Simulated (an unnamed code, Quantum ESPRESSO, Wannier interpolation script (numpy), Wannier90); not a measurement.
# free-standing triangular Cr monolayer, spacing 3.072 A: intrinsic Hall effects, part 2 of 3

Wanted: a Wannier model of free-standing triangular Cr monolayer, spacing 3.072 A with spin–orbit coupling, checked against the run, and its Hall response.

Quantum ESPRESSO and Wannier90; PBEsol, plane waves, spinors with spin–orbit coupling; Wannier interpolation.

So far. Step 2 (The state with spin–orbit coupling): The run ends ferromagnetic, in the typed pattern.

## (7) Check of the interpolation

Level of this step: PBEsol plane-wave DFT on spinors with spin-orbit coupling, PseudoDojo norm-conserving fully relativistic potentials; Wannier interpolation (Wannier90).

Before any sum the model is held against the path.

w.win

```
(the same file with)
geninterp = true
```

The run is started by

```bash
OMP_NUM_THREADS=1 postw90.x w > geninterp.out
```

Output:

```text
[excerpt: banners, tables of k-points and intermediate centres left out]
                                    SYSTEM
                                    ------
                              Lattice Vectors (Ang)
                    a_1     3.072000   0.000000   0.000000
                    a_2    -1.536000   2.660430   0.000000
                    a_3     0.000000   0.000000  14.000000
                   Unit Cell Volume:     114.41977  (Ang^3)
                        Reciprocal-Space Vectors (Ang^-1)
                    b_1     2.045308   1.180859  -0.000000
                    b_2     0.000000   2.361718   0.000000
                    b_3     0.000000  -0.000000   0.448799
 *----------------------------------------------------------------------------*
 |   Site       Fractional Coordinate          Cartesian Coordinate (Ang)     |
 +----------------------------------------------------------------------------+
 | cr   1   0.00000   0.00000   0.50000   |    0.00000   0.00000   7.00000    |
 *----------------------------------------------------------------------------*
 *-------------------------------- POSTW90 -----------------------------------*
 |  Number of Wannier Functions               :                18             |
 |  Number of electrons per state             :                 1             |
 |  Scissor shift applied to conduction bands :             0.000             |
 |  Number of valence bands                   :       not defined             |
 |  Fermi energy (eV)                         :             0.000             |
 |  Output verbosity (1=low, 5=high)          :                 1             |
 |  Timing Level (1=low, 5=high)              :                 1             |
 |  Optimisation (0=memory, 3=speed)          :                 3             |
[... cut ...]
 *----------------------------------------------------------------------------*
 *----------------------------------------------------------------------------*
 *------------------------Generic Band Interpolation--------------------------*
 |  Compute Properties at given k-points      :                 T             |
 |  Calculate band gradients                  :                 F             |
 |  Write data into a single file             :                 T             |
 *----------------------------------------------------------------------------*
 *---------------------------------- K-MESH ----------------------------------*
 +----------------------------------------------------------------------------+
 |                    Distance to Nearest-Neighbour Shells                    |
 |                    ------------------------------------                    |
 |          Shell             Distance (Ang^-1)          Multiplicity         |
 |          -----             -----------------          ------------         |
 +----------------------------------------------------------------------------+
 | The b-vectors are chosen automatically                                     |
 | The following shells are used:                       1,  2                 |
 +----------------------------------------------------------------------------+
 |                        Shell   # Nearest-Neighbours                        |
 |                        -----   --------------------                        |
 |                          1               2                                 |
 |                          2               6                                 |
 +----------------------------------------------------------------------------+
 | Completeness relation is fully satisfied [Eq. (B1), PRB 56, 12847 (1997)]  |
 +----------------------------------------------------------------------------+
 |                  b_k Vectors (Ang^-1) and Weights (Ang^2)                  |
 |                  ----------------------------------------                  |
 |            No.         b_k(x)      b_k(y)      b_k(z)        w_b           |
 |            ---        --------------------------------     --------        |
 +----------------------------------------------------------------------------+
 |                           b_k Directions (Ang^-1)                          |
 |                           -----------------------                          |
 |            No.           x           y           z                         |
 |            ---        --------------------------------                     |
 +----------------------------------------------------------------------------+
 Reading restart information from file w.chk :
 written on   at 19:44:10 ... done
 *---------------------------------------------------------------------------*
 |                      Generic Band Interpolation routines                  |
 *---------------------------------------------------------------------------*
 |                                All done.                                  |
 *---------------------------------------------------------------------------*
 All done: postw90 exiting
```

Wannier model against the run's bands. Electronic bands along the path, in eV, zero at the Fermi level; # counts the bands kept:

| point | #3 | #4 | #5 | #6 | #7 | #8 | #9 | #10 |
| --- | --- | --- | --- | --- | --- | --- | --- | --- |
| Γ | -1.29 | -1.18 | -1.11 | -0.29 | -0.25 | 0.15 | 1.45 | 2.02 |
| halfway | -1.47 | -1.28 | -0.96 | -0.55 | -0.38 | 1.82 | 1.92 | 2.62 |
| M | -0.62 | -0.51 | 0.14 | 0.38 | 0.73 | 1.75 | 2.37 | 3.28 |
| halfway | -0.84 | -0.75 | -0.59 | 0.79 | 1.84 | 1.99 | 2.00 | 3.29 |
| K | -1.22 | -1.19 | -0.56 | 1.37 | 1.38 | 2.53 | 2.56 | 3.44 |
| halfway | -1.34 | -1.13 | -0.89 | -0.49 | -0.23 | 1.79 | 1.85 | 2.77 |
| Γ | -1.29 | -1.18 | -1.11 | -0.29 | -0.25 | 0.15 | 1.45 | 2.02 |

The same for DFT:

| point | #3 | #4 | #5 | #6 | #7 | #8 | #9 | #10 |
| --- | --- | --- | --- | --- | --- | --- | --- | --- |
| Γ | -1.29 | -1.18 | -1.11 | -0.29 | -0.25 | 0.15 | 1.45 | 2.02 |
| M | -0.61 | -0.50 | 0.14 | 0.40 | 0.56 | 1.80 | 2.18 | 3.26 |
| K | -1.21 | -1.18 | -0.56 | 1.41 | 1.42 | 2.51 | 2.53 | 3.42 |
| Γ | -1.29 | -1.18 | -1.11 | -0.29 | -0.25 | 0.15 | 1.45 | 2.02 |

This step gave:

- miss along the path near the Fermi energy, r.m.s.: 0.0446 eV
- miss along the path near the Fermi energy, largest: 0.2494 eV

## (8) Hall conductivity by postw90

postw90 sums the same curvature point by point at zero temperature, here on a coarse mesh as a check of size and sign.

w.win

```
(the same file with)
berry = true
berry_task = ahc
berry_kmesh = 60 60 1
fermi_energy_min = -2.5152
fermi_energy_max = -0.5152
fermi_energy_step = 0.1
```

The run is started by

```bash
OMP_NUM_THREADS=1 mpirun -n 2 postw90.x w > ahc.out
```

Output:

```text
[excerpt: banners, tables of k-points and intermediate centres left out]
                                    SYSTEM
                                    ------
                              Lattice Vectors (Ang)
                    a_1     3.072000   0.000000   0.000000
                    a_2    -1.536000   2.660430   0.000000
                    a_3     0.000000   0.000000  14.000000
                   Unit Cell Volume:     114.41977  (Ang^3)
                        Reciprocal-Space Vectors (Ang^-1)
                    b_1     2.045308   1.180859  -0.000000
                    b_2     0.000000   2.361718   0.000000
                    b_3     0.000000  -0.000000   0.448799
 *----------------------------------------------------------------------------*
 |   Site       Fractional Coordinate          Cartesian Coordinate (Ang)     |
 +----------------------------------------------------------------------------+
 | cr   1   0.00000   0.00000   0.50000   |    0.00000   0.00000   7.00000    |
 *----------------------------------------------------------------------------*
 *-------------------------------- POSTW90 -----------------------------------*
 |  Number of Wannier Functions               :                18             |
 |  Number of electrons per state             :                 1             |
 |  Scissor shift applied to conduction bands :             0.000             |
 |  Number of valence bands                   :       not defined             |
 |  Fermi energy     :      21 steps from   -2.515 to   -0.515 eV             |
 |  Output verbosity (1=low, 5=high)          :                 1             |
 |  Timing Level (1=low, 5=high)              :                 1             |
 |  Optimisation (0=memory, 3=speed)          :                 3             |
[... cut ...]
 ==========     0.0000     0.0000   -72.0140
 Fermi energy (ev):   -1.5152
  Points triggering refinement:    0( 0.00%)
 AHC (S/cm)       x          y          z
 ==========     0.0000     0.0000   -70.6446
 Fermi energy (ev):   -1.4152
  Points triggering refinement:    0( 0.00%)
 AHC (S/cm)       x          y          z
 ==========     0.0000     0.0000   -87.3984
 Fermi energy (ev):   -1.3152
  Points triggering refinement:    0( 0.00%)
 AHC (S/cm)       x          y          z
 ==========     0.0000    -0.0000   -69.5323
 Fermi energy (ev):   -1.2152
  Points triggering refinement:    0( 0.00%)
 AHC (S/cm)       x          y          z
 ==========     0.0000    -0.0000   -51.0382
 Fermi energy (ev):   -1.1152
  Points triggering refinement:    0( 0.00%)
 AHC (S/cm)       x          y          z
 ==========     0.0000    -0.0000   -29.2851
 Fermi energy (ev):   -1.0152
  Points triggering refinement:    0( 0.00%)
 AHC (S/cm)       x          y          z
 ==========     0.0000    -0.0000   -21.0388
 Fermi energy (ev):   -0.9152
  Points triggering refinement:    0( 0.00%)
 AHC (S/cm)       x          y          z
 ==========     0.0000    -0.0000   -16.8337
 Fermi energy (ev):   -0.8152
  Points triggering refinement:    0( 0.00%)
 AHC (S/cm)       x          y          z
 ==========     0.0000    -0.0000   -12.0518
 Fermi energy (ev):   -0.7152
  Points triggering refinement:    0( 0.00%)
 AHC (S/cm)       x          y          z
 ==========     0.0000    -0.0000    -8.7138
 Fermi energy (ev):   -0.6152
  Points triggering refinement:    0( 0.00%)
 AHC (S/cm)       x          y          z
 ==========     0.0000    -0.0000    -8.1386
 Fermi energy (ev):   -0.5152
  Points triggering refinement:    0( 0.00%)
 AHC (S/cm)       x          y          z
 ==========     0.0000    -0.0000    -8.3520
 All done: postw90 exiting
```

T = 0 K, mesh [60, 60, 1]. Anomalous Hall conductivity, xy against shift of the Fermi energy, zero at the Fermi energy typed for the model:

| shift of the Fermi energy (eV) | anomalous Hall conductivity, xy (e²/h) |
| --- | --- |
| -1.000 | 0.259 |
| -0.900 | 0.107 |
| -0.800 | 0.04 |
| -0.700 | 1.91 |
| -0.600 | -0.376 |
| -0.500 | -0.249 |
| -0.400 | -0.271 |
| -0.300 | -0.811 |
| -0.200 | -0.099 |
| -0.100 | -0.26 |
| 0.000 | -0.255 |
| 0.100 | -0.316 |
| 0.200 | -0.251 |
| 0.300 | -0.184 |
| 0.400 | -0.106 |
| 0.500 | -0.076 |
| 0.600 | -0.061 |
| 0.700 | -0.044 |
| 0.800 | -0.031 |
| 0.900 | -0.029 |
| 1.000 | -0.03 |

The scan is centred on the Fermi energy typed for the model. At zero temperature and on this coarse mesh it is a rough check: at zero shift it gives -0.255 against -1.260 from the script's dense sum, whose Fermi energy is moved by +65 meV.

[end of part 2 of 3]

[Logs and program files are shortened in this print: banners, set-up blocks, solver, clock and traceback lines can be left out without a mark of their own.]

[Logs are printed without paths, hosts, clocks, repeated set-up lines and the standing remarks that a program may print on its own settings, such as how far it seeks lower states.]

[Hosts, paths, dates, database ids (printed as entryN), source tags and the programs' standing remarks are cut or masked in the printed files.]

[Where a cell is said to come from a database of computed structures, the database is the Materials Project.]

[Lattice constants of own cells that a recipe calls measured were typed without a cited source.]

[This study's Quantum ESPRESSO runs used version 7.5.]
